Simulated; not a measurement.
**linear W chain: one bond drawn out**

Wanted: the passage from contact to tunnelling in a linear W chain.

Calculated with an electronic-structure code; DFT revPBE, plane waves, PAW; relaxation of a chain's period, in the first sound run; inputs show where later runs differ.

## (1) Set-up

The cell holds 1 atom: 1 W. Its edges and angles: a = 7.500 Å, b = 7.500 Å, c = 3.013 Å, α = 90.0°, β = 90.0°, γ = 90.0°. Vacuum lies along a and b. The structure's axis is c.

## (2) Relaxing the period

Band widths follow the bond lengths, so the chain is relaxed first. The atoms and the third cell vector are free; the box across stays fixed as vacuum. Moments are seeded so that a magnetic state can form if it lies lower. A Fermi-Dirac smearing is set since the result may be a metal. The pressure printed is a third of the stress's trace over the whole box, vacuum included; only the stress along the axis is relaxed.

File input.yaml:

```yaml
crystal:
  lattice:
    - [7.5, 0.0, 0.0]
    - [0.0, 7.5, 0.0]
    - [0.0, 0.0, 3.0132]
  atoms:
    - { symbol: W, position: [0.5, 0.5, 0.0], spin: 2.0 }
magnetization:
  spin_polarized: true
kpoints:
  mp_grid: { grid: [1, 1, 27] }
scf:
  occupations: { method: fermi_dirac, width: 0.05 }
hamiltonian:
  xc: revpbe
relax:
  cell: { fix: [a, b, alpha, beta, gamma] }
  max_steps: 60
```

Command:

```bash
dft run input.yaml --threads 4 --pin off --max-ram 8192MiB --backend cpu --events-out ev --progress --plain --runs-dir out
```

Numbers of over 12 decimals in the logs are rounded to 6 here.

Log:

```text
Engine: dft, aarch64-unknown-linux-gnu
Pseudopotentials: kind: paw
Pseudopotential: W, paw, valence charge 14, recommended cutoff 420 eV (normal), W.paw
Functional definition: revPBE
  parameter kappa = 1.245
  parameter beta = 0.066725
  exchange = pbe_x(kappa = kappa, mu = beta*pi^2/3)
  correlation = pbe_c(beta = beta)
Crystal: 1 atoms, lattice volume = 169.493 Å³
Basis set: ecut = 420 eV, 3323 PW (Γ), exchange–correlation on 108×108×48 points (8 copies of the dense FFT grid, shifted against one another)
Bands: 12, of which v1, the nominal top of the filled ones, is band 7 counted from 1 (6 counted from 0)
Symmetry: 16 space group operations
Space group: P4/mmm (ITA 123), of the structure as read, at distance tolerance 5.5e-5 Å
Magnetic group: BNS 123.339 (UNI 999), of the structure as read, at distance tolerance 5.5e-5 Å
k-points: 14 of 27
Non-local potential: W, projectors of the file, l = 0: 3, l = 1: 2, l = 2: 2, l = 3: 1
PAW form: soft (Blöchl's): semilocal exchange-correlation on the pseudo side does not see the compensation charge
PAW frozen core: W, regenerated for the run's functional, and the local potential with it (the file was generated under x = pbe(κ = 0.804, μ = 0.219515), c = pbe(β = 0.066725))
PAW one-centre angular grid: W, 590 points (default); XC on 64 Gauss nodes
Initial density: superposition of atomic densities (neutral atoms: chi_scale 0, normalization atom)
Starting moments: Σ|m| = 2 μB on 1 of 1 site
Initial wavefunctions: pseudopotential atomic-orbital guess
Functional: x = revpbe(κ = 1.245, μ = 0.219515), c = pbe(β = 0.066725)
iter 1 solved again at ethr=2.42e-3 eV; its pass at ethr=3.10e-3 eV (dr2=3.39e-1 eV) is discarded
SCF iter   1: F=—  HF=-10386.783371 eV  |F-HF|=—  |Δ(HF+E_count)|=         —  Δρ=1.26e-2 (↑6.22e-3 ↓1.26e-2)  dr2=3.45e-1  dr2_m=1.10e-1  M=2.484 μB ∫|m|=2.484 μB  β_m=0.30  ethr=2.42e-3  ⟨swp⟩=1.0  Hψ=2374  notcnv=0
Mixer restart at iter 1: flushing history
preconditioner: auto → LDOS  [metal: Δε(μ)=0.049 eV  Ē_g=3.312 eV  σ=0.050 eV  W_gap=0.24  n_scr=12 (ndim 8)  ℏωp=7.0 eV  f_vac=0.606  D(μ)=5.43/eV (n_scr^D=42)]
spin=Collinear: LDOS preconditioning applied to the charge; magnetization (m = ρ↑ − ρ↓) channel mixes plain (no charge-response kernel on spin).
SCF iter   2: F=—  HF=-10386.843950 eV  |F-HF|=—  |Δ(HF+E_count)|=   6.06e-2  Δρ=9.55e-3 (↑6.41e-3 ↓9.55e-3)  dr2=1.56e-1  dr2_m=8.35e-2  M=2.643 μB ∫|m|=2.643 μB  β_m=0.65  ethr=2.42e-3  ⟨swp⟩=2.0  Hψ=436  notcnv=0
SCF iter   3: F=—  HF=-10387.475371 eV  |F-HF|=—  |Δ(HF+E_count)|=         —  Δρ=1.68e-2 (↑1.68e-2 ↓1.50e-2)  dr2=1.08e-1  dr2_m=3.60e-1  M=4.281 μB ∫|m|=4.281 μB  β_m=1.00  ethr=1.12e-3  ⟨swp⟩=3.6  Hψ=781  notcnv=0
Mixer restart at iter 3: flushing history
SCF iter   4: F=—  HF=-10387.458344 eV  |F-HF|=—  |Δ(HF+E_count)|=   1.70e-2  Δρ=3.49e-3 (↑3.49e-3 ↓1.59e-3)  dr2=3.03e-2  dr2_m=4.94e-3  M=4.401 μB ∫|m|=4.401 μB  β_m=0.65  ethr=3.57e-4  ⟨swp⟩=3.0  Hψ=842  notcnv=0  defer=9
SCF iter   5: F=—  HF=-10387.452657 eV  |F-HF|=—  |Δ(HF+E_count)|=   5.69e-3  Δρ=1.77e-3 (↑1.58e-3 ↓1.77e-3)  dr2=9.79e-4  dr2_m=4.02e-3  M=4.522 μB ∫|m|=4.522 μB  β_m=0.68  ethr=2.16e-4  ⟨swp⟩=2.9  Hψ=760  notcnv=0  defer=11
SCF iter   6: F=—  HF=-10387.460578 eV  |F-HF|=—  |Δ(HF+E_count)|=   7.92e-3  Δρ=1.71e-3 (↑1.65e-3 ↓1.71e-3)  dr2=2.13e-4  dr2_m=4.30e-3  M=4.626 μB ∫|m|=4.626 μB  β_m=0.49  ethr=6.99e-6  ⟨swp⟩=2.0  Hψ=625  notcnv=0  defer=12
SCF iter   7: F=—  HF=-10387.465253 eV  |F-HF|=—  |Δ(HF+E_count)|=   4.67e-3  Δρ=6.89e-4 (↑6.67e-4 ↓6.89e-4)  dr2=2.50e-4  dr2_m=6.54e-4  M=4.700 μB ∫|m|=4.700 μB  β_m=0.81  ethr=1.52e-6  ⟨swp⟩=2.6  Hψ=684  notcnv=0  defer=12
SCF iter   8: F=—  HF=-10387.466014 eV  |F-HF|=—  |Δ(HF+E_count)|=   7.62e-4  Δρ=9.13e-4 (↑9.13e-4 ↓9.09e-4)  dr2=2.83e-5  dr2_m=1.28e-3  M=4.733 μB ∫|m|=4.733 μB  β_m=0.80  ethr=1.52e-6  ⟨swp⟩=2.3  Hψ=661  notcnv=0  defer=12
SCF iter   9: F=—  HF=-10387.466206 eV  |F-HF|=—  |Δ(HF+E_count)|=   1.92e-4  Δρ=3.34e-4 (↑3.34e-4 ↓3.21e-4)  dr2=8.62e-6  dr2_m=1.65e-4  M=4.727 μB ∫|m|=4.727 μB  β_m=0.90  ethr=2.02e-7  ⟨swp⟩=2.3  Hψ=627  notcnv=0  defer=13
SCF iter  10: F=—  HF=-10387.466251 eV  |F-HF|=—  |Δ(HF+E_count)|=   4.53e-5  Δρ=3.24e-5 (↑3.24e-5 ↓2.51e-5)  dr2=1.42e-6  dr2_m=1.06e-6  M=4.722 μB ∫|m|=4.722 μB  β_m=0.95  ethr=6.15e-8  ⟨swp⟩=2.4  Hψ=601  notcnv=0  defer=13
SCF iter  11: F=—  HF=-10387.466252 eV  |F-HF|=—  |Δ(HF+E_count)|=   6.67e-7  Δρ=3.55e-5 (↑3.55e-5 ↓3.46e-5)  dr2=1.05e-7  dr2_m=1.87e-6  M=4.721 μB ∫|m|=4.721 μB  β_m=0.97  ethr=1.01e-8  ⟨swp⟩=2.0  Hψ=547  notcnv=0  defer=13
SCF iter  12: F=—  HF=-10387.466252 eV  |F-HF|=—  |Δ(HF+E_count)|=   4.66e-7  Δρ=2.53e-5 (↑2.53e-5 ↓2.53e-5)  dr2=3.46e-8  dr2_m=9.83e-7  M=4.722 μB ∫|m|=4.722 μB  β_m=0.99  ethr=7.52e-10  ⟨swp⟩=2.4  Hψ=530  notcnv=0  defer=13
SCF iter  13: F=—  HF=-10387.466252 eV  |F-HF|=—  |Δ(HF+E_count)|=   2.82e-7  Δρ=9.90e-6 (↑9.90e-6 ↓9.51e-6)  dr2=6.77e-9  dr2_m=1.45e-7  M=4.722 μB ∫|m|=4.722 μB  β_m=0.92  ethr=2.47e-10  ⟨swp⟩=2.3  Hψ=552  notcnv=0  defer=13
SCF iter  14: F=—  HF=-10387.466252 eV  |F-HF|=—  |Δ(HF+E_count)|=   3.80e-8  Δρ=1.38e-6 (↑1.36e-6 ↓1.38e-6)  dr2=9.86e-11  dr2_m=2.89e-9  M=4.722 μB ∫|m|=4.722 μB  β_m=0.87  ethr=4.84e-11  ⟨swp⟩=2.3  Hψ=558  notcnv=0  defer=13
SCF iter  15: F=-10387.466252 eV  HF=-10387.466252 eV  |F-HF|=3.64e-11  |Δ(HF+E_count)|=  7.22e-10  Δρ=6.27e-8 (↑6.27e-8 ↓5.07e-8)  dr2=1.77e-12  dr2_m=4.57e-12  M=4.722 μB ∫|m|=4.722 μB  ethr=1.00e-12  ⟨swp⟩=1.0  Hψ=1088  notcnv=0
SCF 1 converged in 15 iterations: F = -10387.466252 eV  dr2 = 1.77e-12
  greatest PAW one-centre occupation: 1.000 electrons in one spin orbital (limit 2), on the W atom at site 0 (counted from 0), in its partial waves of l = 0
relax step   1: F+E_penalty+E_count = -10387.46625244 eV  Δ(F+E_penalty+E_count) = +0.000e0 eV  max|allowed force component| = 0.000e0 eV/Å  Δτ_max = 0.0000 Å  P = -0.760 GPa  Ω = 169.493 Å³  fix = [a, b, alpha, beta, gamma]  reactions: a -0.133, b -0.133 GPa  (15 SCF iters, dr2 threshold 1.00e-7 eV, accepted)
Crystal: 1 atoms, lattice volume = 163.766 Å³
Basis set: ecut = 420 eV, 3225 PW (Γ), exchange–correlation on 108×108×48 points (8 copies of the dense FFT grid, shifted against one another)
Initial density: handed on by an earlier stage of this run
Starting moments: Σ|m| = 2 μB on 1 of 1 site; this step starts from the density that it was given
Initial wavefunctions: those handed on with the density
iter 1 solved again at ethr=1.70e-5 eV; its pass at ethr=3.10e-3 eV (dr2=2.38e-3 eV) is discarded
[...]
SCF 3 converged in 9 iterations: F = -10387.751024 eV  dr2 = 6.75e-9
relax step   3: F+E_penalty+E_count = -10387.75102405 eV  Δ(F+E_penalty+E_count) = -1.950e-1 eV  max|allowed force component| = 0.000e0 eV/Å  Δτ_max = 0.0000 Å  P = -1.452 GPa  Ω = 155.503 Å³  energy of the carried Pulay correction = +4.896e-4 eV  fix = [a, b, alpha, beta, gamma]  reactions: a -0.137, b -0.137 GPa  (9 SCF iters, dr2 threshold 1.00e-7 eV, accepted)
[...]
relax step   4: F+E_penalty+E_count = -10387.97245322 eV  Δ(F+E_penalty+E_count) = -2.214e-1 eV  max|allowed force component| = 0.000e0 eV/Å  Δτ_max = 0.0000 Å  P = -1.825 GPa  Ω = 147.240 Å³  energy of the carried Pulay correction = +8.127e-4 eV  fix = [a, b, alpha, beta, gamma]  reactions: a -0.188, b -0.188 GPa  (9 SCF iters, dr2 threshold 1.00e-7 eV, accepted)
[...]
relax step   5: F+E_penalty+E_count = -10388.20971388 eV  Δ(F+E_penalty+E_count) = -2.373e-1 eV  max|allowed force component| = 0.000e0 eV/Å  Δτ_max = 0.0000 Å  P = -1.281 GPa  Ω = 138.977 Å³  energy of the carried Pulay correction = +1.166e-3 eV  fix = [a, b, alpha, beta, gamma]  reactions: a -0.201, b -0.201 GPa  (9 SCF iters, dr2 threshold 1.00e-7 eV, accepted)
[...]
relax step   6: F+E_penalty+E_count = -10388.38210444 eV  Δ(F+E_penalty+E_count) = -1.724e-1 eV  max|allowed force component| = 0.000e0 eV/Å  Δτ_max = 0.0000 Å  P = -0.489 GPa  Ω = 130.714 Å³  energy of the carried Pulay correction = +1.554e-3 eV  fix = [a, b, alpha, beta, gamma]  reactions: a -0.213, b -0.213 GPa  (16 SCF iters, dr2 threshold 1.00e-7 eV, accepted)
[...]
relax step   7: F+E_penalty+E_count = -10388.36537562 eV  Δ(F+E_penalty+E_count) = +1.673e-2 eV  max|allowed force component| = 0.000e0 eV/Å  Δτ_max = 0.0000 Å  P = +0.697 GPa  Ω = 126.824 Å³  energy of the carried Pulay correction = +1.751e-3 eV  fix = [a, b, alpha, beta, gamma]  (10 SCF iters, dr2 threshold 1.00e-7 eV, rejected (line search))
[...]
relax step   8: F+E_penalty+E_count = -10388.38602294 eV  Δ(F+E_penalty+E_count) = -3.919e-3 eV  max|allowed force component| = 0.000e0 eV/Å  Δτ_max = 0.0000 Å  P = -0.155 GPa  Ω = 129.574 Å³  energy of the carried Pulay correction = +1.611e-3 eV  fix = [a, b, alpha, beta, gamma]  reactions: a -0.212, b -0.212 GPa  (15 SCF iters, accepted)
Basis set: ecut = 420 eV, 2527 PW (Γ), exchange–correlation on 108×108×32 points (8 copies of the dense FFT grid, shifted against one another)
Initial wavefunctions: pseudopotential atomic-orbital guess (no wavefunctions were taken with the density)
iter 1 solved again at ethr=8.68e-8 eV; its pass at ethr=3.10e-3 eV (dr2=1.21e-5 eV) is discarded
SCF iter   1: F=—  HF=-10388.385397 eV  |F-HF|=—  |Δ(HF+E_count)|=         —  Δρ=5.99e-5 (↑5.99e-5 ↓5.99e-5)  dr2=2.61e-6  dr2_m=2.05e-13  M=-0.000 μB ∫|m|=0.000 μB  β_m=0.65  ethr=8.68e-8  ⟨swp⟩=3.6  Hψ=3088  notcnv=0
preconditioner: auto → LDOS  [metal: Δε(μ)=0.042 eV  Ē_g=5.194 eV  σ=0.050 eV  W_gap=0.21  n_scr=8 (ndim 8)  ℏωp=8.0 eV  f_vac=0.627  D(μ)=3.06/eV (n_scr^D=20)]
spin=Collinear: LDOS preconditioning applied to the charge; magnetization (m = ρ↑ − ρ↓) channel mixes plain (no charge-response kernel on spin).
SCF iter   2: F=—  HF=-10388.385399 eV  |F-HF|=—  |Δ(HF+E_count)|=   1.89e-6  Δρ=2.16e-5 (↑2.15e-5 ↓2.16e-5)  dr2=3.90e-7  dr2_m=6.10e-14  M=-0.000 μB ∫|m|=0.000 μB  β_m=0.61  ethr=1.86e-8  ⟨swp⟩=2.0  Hψ=536  notcnv=0
SCF iter   3: F=—  HF=-10388.385400 eV  |F-HF|=—  |Δ(HF+E_count)|=   3.69e-7  Δρ=3.84e-6 (↑3.83e-6 ↓3.84e-6)  dr2=1.98e-8  dr2_m=4.14e-14  M=-0.000 μB ∫|m|=0.000 μB  β_m=0.71  ethr=2.79e-9  ⟨swp⟩=2.6  Hψ=536  notcnv=0
SCF iter   4: F=—  HF=-10388.385400 eV  |F-HF|=—  |Δ(HF+E_count)|=   9.98e-8  Δρ=1.07e-6 (↑1.07e-6 ↓1.07e-6)  dr2=2.36e-9  dr2_m=4.20e-14  M=-0.000 μB ∫|m|=0.000 μB  β_m=0.79  ethr=1.42e-10  ⟨swp⟩=2.0  Hψ=424  notcnv=0
SCF iter   5: F=—  HF=-10388.385400 eV  |F-HF|=—  |Δ(HF+E_count)|=   7.30e-9  Δρ=3.37e-7 (↑3.35e-7 ↓3.37e-7)  dr2=3.58e-10  dr2_m=4.58e-14  M=-0.000 μB ∫|m|=0.000 μB  β_m=0.79  ethr=1.68e-11  ⟨swp⟩=2.1  Hψ=468  notcnv=0
SCF iter   6: F=—  HF=-10388.385400 eV  |F-HF|=—  |Δ(HF+E_count)|=   1.40e-8  Δρ=1.19e-7 (↑1.19e-7 ↓1.18e-7)  dr2=1.68e-11  dr2_m=2.12e-14  M=-0.000 μB ∫|m|=0.000 μB  β_m=0.90  ethr=2.56e-12  ⟨swp⟩=2.4  Hψ=460  notcnv=0
SCF iter   7: F=-10388.385400 eV  HF=-10388.385400 eV  |F-HF|=2.00e-11  |Δ(HF+E_count)|=  3.57e-10  Δρ=3.13e-8 (↑3.13e-8 ↓3.11e-8)  dr2=1.01e-12  dr2_m=9.00e-15  M=-0.000 μB ∫|m|=0.000 μB  ethr=1.00e-12  ⟨swp⟩=4.2  Hψ=1319  notcnv=0
the starting moments were not kept: the SCF closed with an absolute magnetisation of 1.3e-5 μB, where they sum to 2 μB in size (1 site). That is at most 0.1 of that sum.
SCF 9 converged in 7 iterations: F = -10388.385400 eV  dr2 = 1.01e-12
relax step   9: F+E_penalty+E_count = -10388.38539976 eV  Δ(F+E_penalty+E_count) = +6.232e-4 eV  max|allowed force component| = 0.000e0 eV/Å  Δτ_max = 0.0000 Å  P = -0.159 GPa  Ω = 129.574 Å³  fix = [a, b, alpha, beta, gamma]  reactions: a -0.215, b -0.215 GPa  stress off target by 4.61e-2 GPa on what of the cell is left free  SCF on the basis re-selected at this cell (its energy is not comparable with the rows above)  (7 SCF iters)
basis re-selected at this cell: Δ(F+E_penalty+E_count) = +6.232e-4 eV, ΔP = -0.004 GPa vs the last step (what re-selecting the basis moved, of the pressure what is left beyond the Pulay correction that the steps carried, after the strain that the cell walked since its last selection, with what the two solves' SCF thresholds leave and, on support functions, any second-order correction that the steps lacked; it is no measure of the basis error at this ecutwfc). The dense FFT grid was sized anew with the basis: this SCF ran on 54×54×16 points, the steps before it on 54×54×24, so part of this shift can come from that change (see relax.cell in the input reference). [rest of the remark cut]
SCF converged after 7 iterations
Magnetization: -0.0000 μB (7.0000 up, 7.0000 down)
Absolute magnetization: 0.0000 μB (∫|ρ↑−ρ↓|, with the PAW one-centre terms)
Spin contamination: 0.0000 ħ² per cell (⟨S²⟩ above its minimum at these occupations)
Per-site moments (μB) at R_I (Å): [(-7.728511687257989e-6, 0.950206)]
Free energy (F): -10388.385400 eV
Harris-Foulkes:  -10388.385400 eV  (|F-HF|=2.00e-11)
Internal energy: -10388.361242 eV  (E = F + TS)
E sigma→0 (E₀):  -10388.373321 eV
Entropy (-TS):   -0.024158 eV (-24.158 meV/atom)
Fermi energy:    -1.261962 eV
--- Per-component energies (eV) ---
  E_band       = -402.559845
  E_kinetic    = 445.618910
  E_local      = -2911.122430  (includes V_loc(G=0)·N_el)
  E_nonlocal   = 6.053564
  E_hartree    = 1206.937959
  E_xc         = -261.852115
  E_vxc        = -231.404297  (∫ρ·V_xc dr)
  E_paw        = -8572.575321  (= ΣΔE_a)
  E_vpaw       = -125.581449  (= ΣTr[D̂ρ^β])
  E_aug_tail   = -0.000061  (compensation charges beyond the density's cutoff)
  E_ewald      = -301.409245
  E_core_change = -0.012503  (= ΣΔE_core)
  E_smearing   = -0.024158  (= −TS)
  E_closure    = 0.000000  (closes the sum)
  Σ components = -10388.385400   (vs F -10388.385400, Δ=0.00e0)
--- Forces (eV/Å), atoms counted from 1 ---
  atom   1  W      0.00000000     0.00000000     0.00000000
  max |Σ_I F_I| component: 1.01e-28 eV/Å
--- Stress (GPa, compression-positive) ---
       -0.215329       0.000000       0.000000
        0.000000      -0.215329       0.000000
        0.000000       0.000000      -0.046097
  P = ⅓ Tr σ = -0.1589 GPa (-1.589 kbar)
--- Relaxed structure (8 steps of the walk, 7 accepted, 1 SCFs on fresh bases) ---
  F+E_penalty+E_count = -10388.38539976 eV   max|allowed force component| = 0.000e0 eV/Å   (the final SCF, on the basis selected at the relaxed cell)
  cell:  # Å, volume = 129.5736 Å³
    - [7.5, 0.0, 0.0]
    - [0.0, 7.5, 0.0]
    - [0.0, 0.0, 2.303530]
  atoms:
    - { symbol: W, position: [0.5, 0.5, 0.0] }
```

The job ended after 16 s (4 threads of Arm Neoverse V1, shared host; peak memory 0.43 GiB).

The steps of the relaxation:

| step | energy less that of the first step (eV) | largest force component (eV/Å) | pressure (GPa) | volume (Å³) |
| --- | --- | --- | --- | --- |
| 1 | 0.0000 | 0.0000 | -0.76 | 169.49 |
| 2 | -0.0898 | 0.0000 | -1.33 | 163.77 |
| 3 | -0.2848 | 0.0000 | -1.45 | 155.50 |
| 4 | -0.5062 | 0.0000 | -1.82 | 147.24 |
| 5 | -0.7435 | 0.0000 | -1.28 | 138.98 |
| 6 | -0.9159 | 0.0000 | -0.49 | 130.71 |
| 7 | -0.8991 | 0.0000 | 0.70 | 126.82 |
| 8 | -0.9198 | 0.0000 | -0.15 | 129.57 |
| 9* | -0.9191 | 0.0000 | -0.16 | 129.57 |

Relaxation steps marked * repeat the geometry before them on a plane-wave basis chosen anew for their cell, so energy and pressure can jump there. Relaxation step 7 was tried and not accepted.

| cell as run | before | after | change |
| --- | --- | --- | --- |
| c (Å) | 3.013 | 2.304 | -23.6 % |

Final coordinates:

```cif
data_structure
_symmetry_space_group_name_H-M 'P 1'
_symmetry_Int_Tables_number 1
_cell_length_a 7.5000
_cell_length_b 7.5000
_cell_length_c 2.3035
_cell_angle_alpha 90.000
_cell_angle_beta 90.000
_cell_angle_gamma 90.000
_cell_volume 129.57
loop_
_atom_site_label
_atom_site_type_symbol
_atom_site_fract_x
_atom_site_fract_y
_atom_site_fract_z
_atom_site_occupancy
W1 W 0.50000 0.50000 0.00000 1
```

This step gave:

```yaml
energy_at_zero_smearing: -10388.3733 eV
cell_length_along_the_wire: 2.304 Å
```

The cell's length comes to 2.304 Å with no moment. That is -24 % against the start, more than a small adjustment.

The cell shrank by 23.6 % in its periodic edges.

(Continued in part 2 of 4.)

[Logs are printed without paths, hosts, clocks, repeated set-up lines and the standing remarks that a program may print on its own settings, such as how far it seeks lower states.]

[Hosts, paths, dates, database ids (printed as entryN), source tags and the programs' standing remarks are cut or masked in the printed files.]
